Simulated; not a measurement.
# Stack of F-SiC-F chair under F-SiC-H chair, shifted by a third of the diagonal in a perpendicular field

What dipole does a perpendicular field induce in the stack of F-SiC-F chair under F-SiC-H chair, shifted by a third of the diagonal? A positive field points along +c.

Program: an electronic-structure code. Level of theory: plane-wave DFT, PBEsol-D3(BJ), built-in PAW, in the first sound run; inputs show where later runs differ. Results are calculated unless marked as measured.

### Step 1. The structure

The cell holds 8 atoms: 3 F, 2 C, 2 Si and 1 H. Cell: a = 3.086 Å, b = 3.086 Å, c = 27.507 Å, α = 90.0°, β = 90.0°, γ = 120.0°. Regions: layer 1: F-SiC-F chair, 4 atoms (2 F, 1 C and 1 Si); layer 2: F-SiC-H chair, 4 atoms (1 H, 1 C, 1 Si and 1 F). Vacuum lies along c.

### Step 2. Relaxation

The starting cell is a guess, so the in-plane lattice and the atoms are relaxed first, with the slab cut off from its images along the normal. The program lengthens the vector along the normal by itself, so c and the volume that it reports differ from the typed ones.

Input file input.yaml:

```yaml
crystal:
  lattice:
    - [3.0855, 0.0, 0.0]
    - [-1.54275, 2.6721213834, 0.0]
    - [0.0, 0.0, 27.5066666667]
  atoms:
    - { symbol: F, position: [0.6666666667, 0.3333333333, 0.3271934077] }
    - { symbol: C, position: [0.6666666667, 0.3333333333, 0.3755453223] }
    - { symbol: Si, position: [0.3333333333, 0.6666666667, 0.3982064954] }
    - { symbol: F, position: [0.3333333333, 0.6666666667, 0.4592825982] }
    - { symbol: H, position: [0.0, 0.0, 0.5501696558] }
    - { symbol: C, position: [0.0, 0.0, 0.5890693165] }
    - { symbol: Si, position: [0.6666666667, 0.3333333333, 0.6117304896] }
    - { symbol: F, position: [0.6666666667, 0.3333333333, 0.6728065923] }
  periodic: [true, true, false]
kpoints:
  mp_grid: { grid: [12, 12, 1] }
hamiltonian:
  xc: pbesol
  dispersion: d3bj
scf:
  occupations: { method: fermi_dirac, width: 0.05 }
  convergence: { dr2_threshold: 1.0e-09 }
relax:
  f_tol: 0.004
  max_steps: 90
  cell: {}
output:
  write_potential: true
  write_density: true
  volumetric_format: npy
```

On the command line:

```console
$ dft run input.yaml --threads 2 --pin off --max-ram 3072MiB --backend cpu --events-out ev --progress --plain --runs-dir out
```

Numbers of over 12 decimals in the logs are rounded to 6 here.

What it wrote:

```text
Warning: crystal.periodic: the lattice vector that does not repeat stood 0.000° off the slab's normal, 27.507 Å along it as the deck builds it. The run solves the slab on a vector along the normal, 42.813 Å long, with every atom where it was (on the deck's vector they left 18.00 Å outside them, and the widest stretch free of ions among them is 2.50 Å). A fractional position that the run reports is one of the run's ce [...]
Warning: relax.cell: scf.convergence.dr2_threshold = 1e-9 eV is looser than the 2.10244121506e-10 eV advised for a relaxation that steers and ends on the stress (1e-10 eV for each atom of the cell: 8, times the square of relax.cell.stress_2d_tol = 0.05 N/m over 19.5 Å (the atoms' height at the walk's start and 5 Å past either face), 2.563e-2 GPa, over a crystal's default 0.05). What an SCF threshold leaves in a stress goes as its square root, and in the free energy as the threshold itself, and one threshold admits the most on a small cell: [figures from the program's tests cut] Set scf.convergence.dr2_threshold to 2.10244121506e-10 eV or tighter. [rest of the remark cut]
crystal.periodic: the lattice vector that does not repeat stood 0.000° off the slab's normal, 27.507 Å along it as the deck builds it. The run solves the slab on a vector along the normal, 42.813 Å long, with every atom where it was (on the deck's vector they left 18.00 Å outside them, and the widest stretch free of ions among them is 2.50 Å). A fractional position that the run reports is one of the run's cell, which [...]
Engine: dft, aarch64-unknown-linux-gnu
Pseudopotentials: kind: paw
Pseudopotential: F, paw, valence charge 7, recommended cutoff 420 eV (normal), F.paw
Pseudopotential: C, paw, valence charge 4, recommended cutoff 420 eV (normal), C.paw
Pseudopotential: Si, paw, valence charge 4, recommended cutoff 420 eV (normal), Si.paw
Pseudopotential: H, paw, valence charge 1, recommended cutoff 420 eV (normal), H.paw
Functional definition: PBEsol
  exchange = pbesol_x
  correlation = pbesol_c
Crystal: 8 atoms, lattice volume = 352.989 Å³
Basis set: ecut = 420 eV, 6851 PW (Γ), exchange–correlation on 48×48×576 points (8 copies of the dense FFT grid, shifted against one another)
Bands: 27, of which v1, the nominal top of the filled ones, is band 19 counted from 1 (18 counted from 0)
Symmetry: 6 space group operations
Space group: P3m1 (ITA 156), of the structure as read, at distance tolerance 7.1e-5 Å
k-points: 19 of 144 (time reversal used)
Non-local potential: F, projectors of the file, l = 0: 2, l = 1: 2, l = 2: 1
Non-local potential: C, projectors of the file, l = 0: 2, l = 1: 2, l = 2: 1
Non-local potential: Si, projectors of the file, l = 0: 2, l = 1: 2, l = 2: 2
Non-local potential: H, projectors of the file, l = 0: 2, l = 1: 1
PAW form: soft (Blöchl's): semilocal exchange-correlation on the pseudo side does not see the compensation charge
PAW frozen core: F, regenerated for the run's functional, and the local potential with it (the file was generated under x = pbe(κ = 0.804, μ = 0.219515), c = pbe(β = 0.066725))
PAW frozen core: C, regenerated for the run's functional, and the local potential with it (the file was generated under x = pbe(κ = 0.804, μ = 0.219515), c = pbe(β = 0.066725))
PAW frozen core: Si, regenerated for the run's functional, and the local potential with it (the file was generated under x = pbe(κ = 0.804, μ = 0.219515), c = pbe(β = 0.066725))
PAW one-centre angular grid: F, 110 points (default); XC on 64 Gauss nodes
PAW one-centre angular grid: C, 110 points (default); XC on 64 Gauss nodes
PAW one-centre angular grid: Si, 110 points (default); XC on 64 Gauss nodes
PAW one-centre angular grid: H, 110 points (default); XC on 64 Gauss nodes
Initial density: superposition of atomic densities (neutral atoms: chi_scale 0, normalization atom), corrected by the library's trained network
Initial wavefunctions: pseudopotential atomic-orbital guess
Functional: x = pbesol(κ = 0.804, μ = 0.123457), c = pbesol(β = 0.046)
SCF iter   1: F=—  HF=-4154.949461 eV  |F-HF|=—  |Δ(HF+E_count)|=         —  Δρ=5.43e-3  dr2=2.61e-1  ethr=1.77e-3  ⟨swp⟩=12.7  Hψ=4301  notcnv=0  defer=17
preconditioner: auto → Resta (q_TF=auto, 1.882 Å⁻¹)  ε∞=1.8  [insulator: Δε(μ)=0.949 eV  Ē_g=12.190 eV  σ=0.050 eV  W_gap=1.00  n_scr=24 (ndim 8)  ℏωp=11.2 eV  f_vac=0.718  D(μ)=0.00/eV (n_scr^D=0)  ε∞_Penn≈1.8  vacuum switching on, ρ_ref=1.1e-2 e/Å³]
SCF iter   2: F=—  HF=-4154.878205 eV  |F-HF|=—  |Δ(HF+E_count)|=   7.13e-2  Δρ=3.20e-3  dr2=2.74e-1  ethr=6.87e-4  ⟨swp⟩=3.9  Hψ=1156  notcnv=0  defer=52
preconditioner: auto → LDOS  [insulator: Δε(μ)=0.213 eV  Ē_g=12.088 eV  σ=0.050 eV  W_gap=0.73  n_scr=24 (ndim 8)  ℏωp=11.2 eV  f_vac=0.720  D(μ)=0.41/eV (n_scr^D=6)  ε∞_Penn≈1.9  β→1.0]
SCF iter   3: F=—  HF=-4154.873882 eV  |F-HF|=—  |Δ(HF+E_count)|=   4.32e-3  Δρ=2.17e-3  dr2=1.21e-1  ethr=6.87e-4  ⟨swp⟩=3.6  Hψ=967  notcnv=0  defer=51
SCF iter   4: F=—  HF=-4154.864572 eV  |F-HF|=—  |Δ(HF+E_count)|=   9.31e-3  Δρ=1.01e-3  dr2=4.44e-2  ethr=3.17e-4  ⟨swp⟩=2.8  Hψ=768  notcnv=0  defer=51
SCF iter   5: F=—  HF=-4154.860839 eV  |F-HF|=—  |Δ(HF+E_count)|=   3.73e-3  Δρ=3.85e-4  dr2=3.38e-4  ethr=1.17e-4  ⟨swp⟩=1.9  Hψ=663  notcnv=0  defer=51
SCF iter   6: F=—  HF=-4154.860939 eV  |F-HF|=—  |Δ(HF+E_count)|=   9.92e-5  Δρ=1.36e-4  dr2=4.44e-5  ethr=8.90e-7  ⟨swp⟩=3.1  Hψ=1132  notcnv=0  defer=51
SCF iter   7: F=—  HF=-4154.860898 eV  |F-HF|=—  |Δ(HF+E_count)|=   4.10e-5  Δρ=4.61e-5  dr2=1.19e-5  ethr=1.17e-7  ⟨swp⟩=3.3  Hψ=1039  notcnv=0  defer=51
SCF iter   8: F=—  HF=-4154.860906 eV  |F-HF|=—  |Δ(HF+E_count)|=   7.92e-6  Δρ=1.36e-5  dr2=1.21e-6  ethr=3.13e-8  ⟨swp⟩=2.9  Hψ=859  notcnv=0  defer=51
SCF iter   9: F=—  HF=-4154.861009 eV  |F-HF|=—  |Δ(HF+E_count)|=   1.03e-4  Δρ=4.21e-6  dr2=6.76e-8  ethr=3.19e-9  ⟨swp⟩=3.1  Hψ=962  notcnv=0  defer=51
SCF iter  10: F=—  HF=-4154.861009 eV  |F-HF|=—  |Δ(HF+E_count)|=   1.23e-7  Δρ=1.42e-6  dr2=2.33e-8  ethr=1.78e-10  ⟨swp⟩=3.2  Hψ=975  notcnv=0  defer=51
SCF iter  11: F=—  HF=-4154.861009 eV  |F-HF|=—  |Δ(HF+E_count)|=   5.46e-8  Δρ=5.58e-7  dr2=2.47e-9  ethr=6.13e-11  ⟨swp⟩=2.2  Hψ=745  notcnv=0  defer=51
SCF iter  12: F=-4154.861009 eV  HF=-4154.861009 eV  |F-HF|=1.10e-9  |Δ(HF+E_count)|=   1.06e-8  Δρ=1.73e-7  dr2=1.04e-10  ethr=2.63e-12  ⟨swp⟩=11.4  Hψ=3911  notcnv=0
SCF 1 converged in 12 iterations: F = -4154.861009 eV  dr2 = 1.04e-10
  greatest PAW one-centre occupation: 0.932 electrons in one spin orbital (limit 2), on the F atom at site 0 (counted from 0), in its partial waves of l = 0
[...]
relax step   5: F+E_penalty+E_count = -4155.30746562 eV  Δ(F+E_penalty+E_count) = -1.097e-3 eV  max|allowed force component| = 7.917e-2 eV/Å  Δτ_max = 0.0159 Å  P = -0.162 N/m  Ω = 359.429 Å³  energy of the carried Pulay correction = -6.840e-3 eV  fix = [c, alpha, beta]  reactions: c -0.000 N/m  (9 SCF iters, accepted)
[...]
relax step   6: F+E_penalty+E_count = -4155.30793929 eV  Δ(F+E_penalty+E_count) = -4.737e-4 eV  max|allowed force component| = 6.502e-3 eV/Å  Δτ_max = 0.0064 Å  P = +0.005 N/m  Ω = 359.121 Å³  energy of the carried Pulay correction = -6.516e-3 eV  fix = [c, alpha, beta]  reactions: c +0.000 N/m  (8 SCF iters, accepted)
[...]
relax step   7: F+E_penalty+E_count = -4155.30793461 eV  Δ(F+E_penalty+E_count) = +4.678e-6 eV  max|allowed force component| = 8.802e-4 eV/Å  Δτ_max = 0.0020 Å  P = +0.001 N/m  Ω = 359.128 Å³  energy of the carried Pulay correction = -6.523e-3 eV  fix = [c, alpha, beta]  reactions: c +0.000 N/m  (7 SCF iters, accepted)
[...]
relax step   8: F+E_penalty+E_count = -4155.31522918 eV  Δ(F+E_penalty+E_count) = -7.295e-3 eV  max|allowed force component| = 9.184e-4 eV/Å  Δτ_max = 0.0000 Å  P = +0.178 N/m  Ω = 359.128 Å³  fix = [c, alpha, beta]  reactions: c +0.000 N/m  stress off target by 1.78e-1 N/m on what of the cell is left free  SCF on the basis re-selected at this cell (its energy is not comparable with the rows above)  (9 SCF iters)
[...]
relax step   9: F+E_penalty+E_count = -4155.31483742 eV  Δ(F+E_penalty+E_count) = +3.918e-4 eV  max|allowed force component| = 3.599e-3 eV/Å  Δτ_max = 0.0007 Å  P = -0.012 N/m  Ω = 359.560 Å³  energy of the carried Pulay correction = -4.442e-4 eV  fix = [c, alpha, beta]  reactions: c -0.000 N/m  (6 SCF iters, accepted)
iter 1 solved again at ethr=4.19e-7 eV; its pass at ethr=3.10e-3 eV (dr2=1.59e-4 eV) is discarded
SCF iter   1: F=—  HF=-4155.315216 eV  |F-HF|=—  |Δ(HF+E_count)|=         —  Δρ=7.93e-6  dr2=2.79e-8  ethr=4.19e-7  ⟨swp⟩=5.4  Hψ=6712  notcnv=0
eigensolver tolerance schedule: the retry pair's looser diagonalisation over-reported the residual by 5706.37 of it (diagonalisation noise at 3.37 of the residual, at the tolerance the schedule requests for it); recorded, not acted on — ethr = c·dr2/N_el stays at c = 1.0e-1
preconditioner: auto → LDOS  [insulator: Δε(μ)=0.125 eV  Ē_g=12.358 eV  σ=0.050 eV  W_gap=0.53  n_scr=24 (ndim 8)  ℏωp=11.1 eV  f_vac=0.736  D(μ)=0.60/eV (n_scr^D=6)  ε∞_Penn≈1.8  β→1.0]
SCF iter   2: F=—  HF=-4155.315229 eV  |F-HF|=—  |Δ(HF+E_count)|=   1.23e-5  Δρ=4.21e-6  dr2=1.92e-8  ethr=7.34e-11  ⟨swp⟩=5.9  Hψ=2105  notcnv=0  defer=1
SCF iter   3: F=—  HF=-4155.315228 eV  |F-HF|=—  |Δ(HF+E_count)|=   7.26e-7  Δρ=1.66e-6  dr2=2.64e-9  ethr=5.05e-11  ⟨swp⟩=2.4  Hψ=899  notcnv=0  defer=1
SCF iter   4: F=—  HF=-4155.315229 eV  |F-HF|=—  |Δ(HF+E_count)|=   6.90e-7  Δρ=8.21e-7  dr2=1.57e-9  ethr=2.63e-12  ⟨swp⟩=20.3  Hψ=4994  notcnv=0
SCF iter   5: F=-4155.315229 eV  HF=-4155.315229 eV  |F-HF|=6.59e-9  |Δ(HF+E_count)|=   9.62e-8  Δρ=1.38e-7  dr2=6.20e-11  ethr=2.63e-12  ⟨swp⟩=14.7  Hψ=4064  notcnv=0
SCF 10 converged in 5 iterations: F = -4155.315229 eV  dr2 = 6.20e-11
relax step  10: F+E_penalty+E_count = -4155.31522880 eV  Δ(F+E_penalty+E_count) = -3.914e-4 eV  max|allowed force component| = 3.573e-3 eV/Å  Δτ_max = 0.0000 Å  P = -0.006 N/m  Ω = 359.560 Å³  fix = [c, alpha, beta]  reactions: c -0.000 N/m  stress off target by 5.61e-3 N/m on what of the cell is left free  SCF on the basis re-selected at this cell (its energy is not comparable with the rows above)  (5 SCF iters)
basis re-selected at this cell: Δ(F+E_penalty+E_count) = -3.914e-4 eV, ΔP = +0.006 N/m vs the last step (what re-selecting the basis moved, of the pressure what is left beyond the Pulay correction that the steps carried, after the strain that the cell walked since its last selection, with what the two solves' SCF thresholds leave and, on support functions, any second-order correction that the steps lacked; it is no m [...]
WARN: The output density's exchange-correlation potential varies sharply where the density is thin. Do not read a vacuum level from v_tot or v_xc, or from such a field of the output density. On a cell that repeats whose density bears no net charge and no dipole along the vacuum's axis use v_es (v_loc + v_h of the components); under efield.dipole_correction with no amplitude use v_es + v_field, which holds any externa [...]
SCF converged after 5 iterations
Free energy (F): -4155.315229 eV
Harris-Foulkes:  -4155.315229 eV  (|F-HF|=6.59e-9)
Internal energy: -4155.310432 eV  (E = F + TS)
E sigma→0 (E₀):  -4155.312830 eV
Entropy (-TS):   -0.004797 eV (-0.600 meV/atom)
Fermi energy:    -7.047626 eV
--- Per-component energies (eV) ---
  E_band       = -623.473962
  E_kinetic    = 900.238873
  E_local      = -111440.327948  (includes V_loc(G=0)·N_el)
  E_nonlocal   = 326.542966
  E_hartree    = 55167.938460
  E_xc         = -450.640931
  E_vxc        = -529.424382  (∫ρ·V_xc dr)
  E_paw        = -1769.880047  (= ΣΔE_a)
  E_vpaw       = -216.385993  (= ΣTr[D̂ρ^β])
  E_aug_tail   = 0.004878  (compensation charges beyond the density's cutoff)
  E_ewald      = 53111.176936
  E_disp       = -0.596269  (pairwise vdW)
  E_core_change = 0.232650  (= ΣΔE_core)
  E_smearing   = -0.004797  (= −TS)
  E_closure    = 0.000000  (closes the sum)
  Σ components = -4155.315229   (vs F -4155.315229, Δ=0.00e0)
--- Forces (eV/Å), atoms counted from 1 ---
  atom   1  F      0.00000000     0.00000000    -0.00014161
  atom   2  C     -0.00000000    -0.00000000    -0.00062383
  atom   3  Si     0.00000000     0.00000000     0.00116152
  atom   4  F      0.00000000     0.00000000    -0.00038796
  atom   5  H     -0.00000000     0.00000000    -0.00174427
  atom   6  C     -0.00000000    -0.00000000     0.00357463
  atom   7  Si     0.00000000     0.00000000    -0.00179968
  atom   8  F     -0.00000000    -0.00000000    -0.00002748
  max |Σ_I F_I| component: 1.13e-5 eV/Å
--- 2D stress c σ (N/m, compression-positive) ---
       -0.005610       0.000000       0.000000
        0.000000      -0.005610       0.000000
        0.000000       0.000000      -0.000000
  P = ½ c Tr σ = -0.0056 N/m
--- Band table (eV; the first three rows and the last of 19) ---
  k-point 0: bands = [... 15 lower, -8.9820, -8.9820, -7.2432, -7.0121, -7.0121, -3.2222, -1.8166, -1.6923, ... 4 higher]
  k-point 1: bands = [... 15 lower, -9.3884, -9.0844, -7.5357, -7.1375, -6.9793, -3.0058, -1.8202, -1.6283, ... 4 higher]
  k-point 2: bands = [... 15 lower, -10.2063, -9.3307, -8.6445, -7.4436, -6.4574, -2.9034, -1.8952, -1.2236, ... 4 higher]
  k-point 18: bands = [... 15 lower, -11.5748, -11.2606, -10.1136, -9.5865, -2.7420, -2.0867, -1.4963, -0.2531, ... 4 higher]
  the weakly bound empty levels are not read free of the cell's end (no_gap_told)
--- Relaxed structure (8 steps of the walk, 8 accepted, 2 SCFs on fresh bases) ---
  F+E_penalty+E_count = -4155.31522880 eV   max|allowed force component| = 3.573e-3 eV/Å   (the final SCF, on the basis selected at the relaxed cell)
  cell:  # Å, volume = 359.5601 Å³
    - [3.114088, 0, 0]
    - [-1.557044, 2.696879, 0]
    - [0, 0, 42.813333]
  atoms:
    - { symbol: F, position: [0.666667, 0.333333, 0.217320] }
    - { symbol: C, position: [0.666667, 0.333333, 0.250559] }
    - { symbol: Si, position: [0.333333, 0.666667, 0.263872] }
    - { symbol: F, position: [0.333333, 0.666667, 0.301276] }
    - { symbol: H, position: [-2.3129646347434412e-17, -1.8503717076008736e-17, 0.346430] }
    - { symbol: C, position: [-2.3129646347434415e-17, -1.8503717076008743e-17, 0.372312] }
    - { symbol: Si, position: [0.666667, 0.333333, 0.385370] }
    - { symbol: F, position: [0.666667, 0.333333, 0.422501] }
```

Wall time 5.3 min (2 threads of Arm Neoverse N1, shared host); peak memory 0.59 GiB.

Relaxation path:

```tsv
step	energy less that of the first step (eV)	largest force component (eV/Å)	volume (Å³)
1	0.0000	3.3405	352.99
2	-0.3181	1.6652	358.68
3	-0.4378	0.4845	359.67
4	-0.4454	0.2200	359.52
5	-0.4465	0.0792	359.43
6	-0.4469	0.0065	359.12
7	-0.4469	0.0009	359.13
8*	-0.4542	0.0009	359.13
9	-0.4538	0.0036	359.56
10*	-0.4542	0.0036	359.56
```

Relaxation steps marked * repeat the geometry before them on a plane-wave basis chosen anew for their cell, so energy and pressure can jump there.

The run keeps the 6 symmetry operations that it works with, so distortions that break them were not tested.

```tsv
cell as run	before	after	change
a (Å)	3.086	3.114	+0.9 %
b (Å)	3.086	3.114	+0.9 %
```

The atoms that moved most (Å, along periodic axes as changes of fractional coordinates times the final cell, across vacuum about the mean position):

```tsv
atom	dx	dy	dz	length
F8	0.000	0.000	-0.418	0.418
C2	0.000	0.000	0.397	0.397
Si3	0.000	0.000	0.344	0.344
Si7	0.000	0.000	-0.328	0.328
F1	0.000	0.000	0.304	0.304
H5	0.000	0.000	-0.302	0.302
F4	0.000	0.000	0.265	0.265
C6	0.000	0.000	-0.263	0.263
```

Final coordinates:

```cif
data_structure
_symmetry_space_group_name_H-M 'P 1'
_symmetry_Int_Tables_number 1
_cell_length_a 3.1141
_cell_length_b 3.1141
_cell_length_c 42.8133
_cell_angle_alpha 90.000
_cell_angle_beta 90.000
_cell_angle_gamma 120.000
_cell_volume 359.56
loop_
_atom_site_label
_atom_site_type_symbol
_atom_site_fract_x
_atom_site_fract_y
_atom_site_fract_z
_atom_site_occupancy
F1 F 0.66667 0.33333 0.21732 1
C2 C 0.66667 0.33333 0.25056 1
Si3 Si 0.33333 0.66667 0.26387 1
F4 F 0.33333 0.66667 0.30128 1
H5 H 0.00000 0.00000 0.34643 1
C6 C 0.00000 0.00000 0.37231 1
Si7 Si 0.66667 0.33333 0.38537 1
F8 F 0.66667 0.33333 0.42250 1
```

This step gave:

```yaml
energy_at_zero_smearing: -4155.3128 eV
```

The lattice constant a goes from 3.086 to 3.114 Å.

(Part 1 of 3 ends here.)

[Logs are printed without paths, hosts, clocks, repeated set-up lines and the standing remarks that a program may print on its own settings, such as how far it seeks lower states.]

[Hosts, paths, dates, database ids (printed as entryN), source tags and the programs' standing remarks are cut or masked in the printed files.]

[Maps of the electrostatic potential energy from the program leave out the sawtooth potential of an applied field or a dipole correction, so their vacuum need not be flat; planar profiles and work functions include it.]
